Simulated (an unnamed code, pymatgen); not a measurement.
## Powder patterns of ZnCr3C with pymatgen

Wanted: positions, intensities and indices of the lines of ZnCr3C. A made-up structure: cell and coordinates come from a PBEsol relaxation of a made-up starting structure.

Library: pymatgen 2026.9.24; kinematic powder X-ray diffraction, neutral independent atoms without anomalous dispersion, Lorentz-polarisation factor of an unpolarised beam without monochromator. For the neutron runs: kinematic powder neutron diffraction, constant wavelength, bound coherent scattering lengths of natural elements, Lorentz factor 1/(sin² θ cos θ), nuclear scattering alone.

## Run 1: Cu Kα1 X-rays, λ = 1.54056 Å

Contents of POSCAR:

```
sample
1.0
    3.8041097900     0.0000000000     0.0000000000
    0.0000000000     3.8041097900     0.0000000000
    0.0000000000     0.0000000000     3.8041097900
Zn Cr C
1 3 1
Direct
0.00000000 0.00000000 0.00000000
0.50000000 0.00000000 0.50000000
0.50000000 0.50000000 0.00000000
0.00000000 0.50000000 0.50000000
0.50000000 0.50000000 0.50000000
```

Contents of run.py:

```python
from pymatgen.analysis.diffraction.xrd import XRDCalculator
from pymatgen.core import Structure

s = Structure.from_file("POSCAR")
print(s.composition.formula, "|", len(s), "sites | density %.3f g/cm^3" % s.density)
calc = XRDCalculator(wavelength="CuKa1", debye_waller_factors={"Zn": 0.37, "Cr": 0.47, "C": 0.68})
pat = calc.get_pattern(s, two_theta_range=(10, 80))
print("2theta      d       I   hkl x multiplicity")
for tt, d, i, hkls in zip(pat.x, pat.d_hkls, pat.y, pat.hkls):
    if i >= 1:
        print("%7.3f %7.4f %7.2f  " % (tt, d, i) + " ".join("(" + " ".join(map(str, h["hkl"])) + ")x%d" % h["multiplicity"] for h in hkls))
```

```console
$ python run.py
```

```text
Zn1 Cr3 C1 | 5 sites | density 7.041 g/cm^3
2theta      d       I   hkl x multiplicity
 33.280  2.6899    4.54  (1 1 0)x12
 41.062  2.1963  100.00  (1 1 1)x8
 47.779  1.9021   54.09  (2 0 0)x6
 59.470  1.5530    1.57  (2 1 1)x24
 69.880  1.3450   28.77  (2 2 0)x12
```

Run time: 1.6 s on 4 threads of Arm Neoverse V1 (shared host), peak memory 0.16 GiB.

5 lines are printed; the strongest is 111 at 41.06° (d = 2.196 Å).

## Run 2: neutrons of λ = 1.622 Å

sample.cif:

```cif
data_sample
_cell_length_a 3.80411
_cell_length_b 3.80411
_cell_length_c 3.80411
_cell_angle_alpha 90.0000
_cell_angle_beta 90.0000
_cell_angle_gamma 90.0000
_space_group_name_H-M_alt 'Pm-3m'
_space_group_IT_number 221
loop_
_space_group_symop_operation_xyz
  'x,y,z'
  '-x,-y,-z'
  '-y,x,z'
  'y,-x,-z'
  '-x,-y,z'
  'x,y,-z'
  'y,-x,z'
  '-y,x,-z'
  'x,-y,-z'
  '-x,y,z'
  '-y,-x,-z'
  'y,x,z'
  '-x,y,-z'
  'x,-y,z'
  'y,x,-z'
  '-y,-x,z'
  'z,x,y'
  '-z,-x,-y'
  'z,-y,x'
  '-z,y,-x'
  'z,-x,-y'
  '-z,x,y'
  'z,y,-x'
  '-z,-y,x'
  '-z,x,-y'
  'z,-x,y'
  '-z,-y,-x'
  'z,y,x'
  '-z,-x,y'
  'z,x,-y'
  '-z,y,x'
  'z,-y,-x'
  'y,z,x'
  '-y,-z,-x'
  'x,z,-y'
  '-x,-z,y'
  '-y,z,-x'
  'y,-z,x'
  '-x,z,y'
  'x,-z,-y'
  '-y,-z,x'
  'y,z,-x'
  '-x,-z,-y'
  'x,z,y'
  'y,-z,-x'
  '-y,z,x'
  'x,-z,y'
  '-x,z,-y'
loop_
_atom_site_label
_atom_site_type_symbol
_atom_site_fract_x
_atom_site_fract_y
_atom_site_fract_z
_atom_site_occupancy
  Zn1 Zn 0.000000 0.000000 0.000000 1
  Cr1 Cr 0.500000 0.000000 0.500000 1
  C1 C 0.500000 0.500000 0.500000 1
```

Contents of run.py:

```python
from pymatgen.analysis.diffraction.neutron import NDCalculator
from pymatgen.core import Structure

s = Structure.from_file("sample.cif")
print(s.composition.formula, "|", len(s), "sites | density %.3f g/cm^3" % s.density)
calc = NDCalculator(wavelength=1.622, debye_waller_factors={"Zn": 0.36, "Cr": 0.54, "C": 0.7})
pat = calc.get_pattern(s, two_theta_range=(10, 120))
print("two_theta,d_spacing,intensity,reflections")
for tt, d, i, hkls in zip(pat.x, pat.d_hkls, pat.y, pat.hkls):
    if i < 0.1:
        continue
    print(f"{tt:.3f},{d:.4f},{i:.2f}," + " ".join("(" + " ".join(map(str, h["hkl"])) + ")x%d" % h["multiplicity"] for h in hkls))
```

```console
$ python run.py
```

```text
Zn1 Cr3 C1 | 5 sites | density 7.041 g/cm^3
two_theta,d_spacing,intensity,reflections
24.619,3.8041,14.37,(1 0 0)x6
35.095,2.6899,52.38,(1 1 0)x12
43.340,2.1963,31.34,(1 1 1)x8
50.476,1.9021,95.03,(2 0 0)x6
56.941,1.7012,11.12,(2 1 0)x24
62.961,1.5530,36.23,(2 1 1)x24
74.169,1.3450,100.00,(2 2 0)x12
79.520,1.2680,7.67,(2 2 1)x24 (3 0 0)x6
84.779,1.2030,23.30,(3 1 0)x24
89.994,1.1470,30.72,(3 1 1)x24
95.210,1.0982,48.81,(2 2 2)x8
100.469,1.0551,4.42,(3 2 0)x24
105.819,1.0167,37.85,(3 2 1)x48
117.027,0.9510,32.90,(4 0 0)x6
```

It took 1.4 s on 4 threads of Arm Neoverse V1, with other jobs on the host, peak memory 0.16 GiB.

14 lines are printed; the strongest is 220 at 74.17° (d = 1.345 Å).

## Run 3: X-rays of λ = 1.2398 Å

File run.py:

```python
from pymatgen.analysis.diffraction.xrd import XRDCalculator
from pymatgen.core import Lattice, Structure

s = Structure.from_spacegroup(
    "Pm-3m", Lattice.cubic(3.80411),
    ["Zn", "Cr", "C"],
    [[0, 0, 0],
     [0.5, 0, 0.5],
     [0.5, 0.5, 0.5]], tol=1e-3)
print(s.composition.formula, "|", len(s), "sites | density %.3f g/cm^3" % s.density)
calc = XRDCalculator(wavelength=1.2398, debye_waller_factors={"Zn": 1.36, "Cr": 1.0, "C": 1.7})
pat = calc.get_pattern(s, two_theta_range=(10, 95))
print("2theta      d       I   hkl x multiplicity")
for tt, d, i, hkls in zip(pat.x, pat.d_hkls, pat.y, pat.hkls):
    if i >= 0.1:
        print("%7.3f %7.4f %7.2f  " % (tt, d, i) + " ".join("(" + " ".join(map(str, h["hkl"])) + ")x%d" % h["multiplicity"] for h in hkls))
```

```console
$ python run.py
```

```text
Zn1 Cr3 C1 | 5 sites | density 7.041 g/cm^3
2theta      d       I   hkl x multiplicity
 26.648  2.6899    4.18  (1 1 0)x12
 32.789  2.1963  100.00  (1 1 1)x8
 38.042  1.9021   53.52  (2 0 0)x6
 42.739  1.7012    0.23  (2 1 0)x24
 47.051  1.5530    1.18  (2 1 1)x24
 54.891  1.3450   26.36  (2 2 0)x12
 62.036  1.2030    0.36  (3 1 0)x24
 65.430  1.1470   22.02  (3 1 1)x24
 68.734  1.0982    6.75  (2 2 2)x8
 75.139  1.0167    0.29  (3 2 1)x48
 81.358  0.9510    2.48  (4 0 0)x6
 87.476  0.8966    0.10  (4 1 1)x24 (3 3 0)x12
 90.520  0.8727    5.84  (3 3 1)x24
 93.565  0.8506    5.98  (4 2 0)x24
```

It took 1.4 s on 4 threads of Arm Neoverse V1, with other jobs on the host, peak memory 0.17 GiB.

14 lines are printed; the strongest is 111 at 32.79° (d = 2.196 Å).

**Reading.** The cell of run 1 is cubic, Pm-3m. In the true structure no condition holds for general hkl: the lattice is primitive. The space group sets no further condition on zones or rows. Absences alone leave P23, Pm-3, P432, P-43m and Pm-3m; intensities must choose among them. Among the listed lines only 111 breaks h+k+l=2n and only 110 and 211 break h, k, l all odd or all even, so the primitive lattice rests on few lines. The listed lines don't settle it: they also obey conditions that the true group lacks (for one, 0kl: k+l=2n), since the lines that break them are weak, overlapped or out of range. Groups such as Pn-3, Pn-3m, P2_13 and P4_232, each with conditions of its own, can't be excluded from this list.

[Logs are printed without paths, hosts, clocks, repeated set-up lines and the standing remarks that a program may print on its own settings, such as how far it seeks lower states.]

[A formula made up here can match a known compound.]
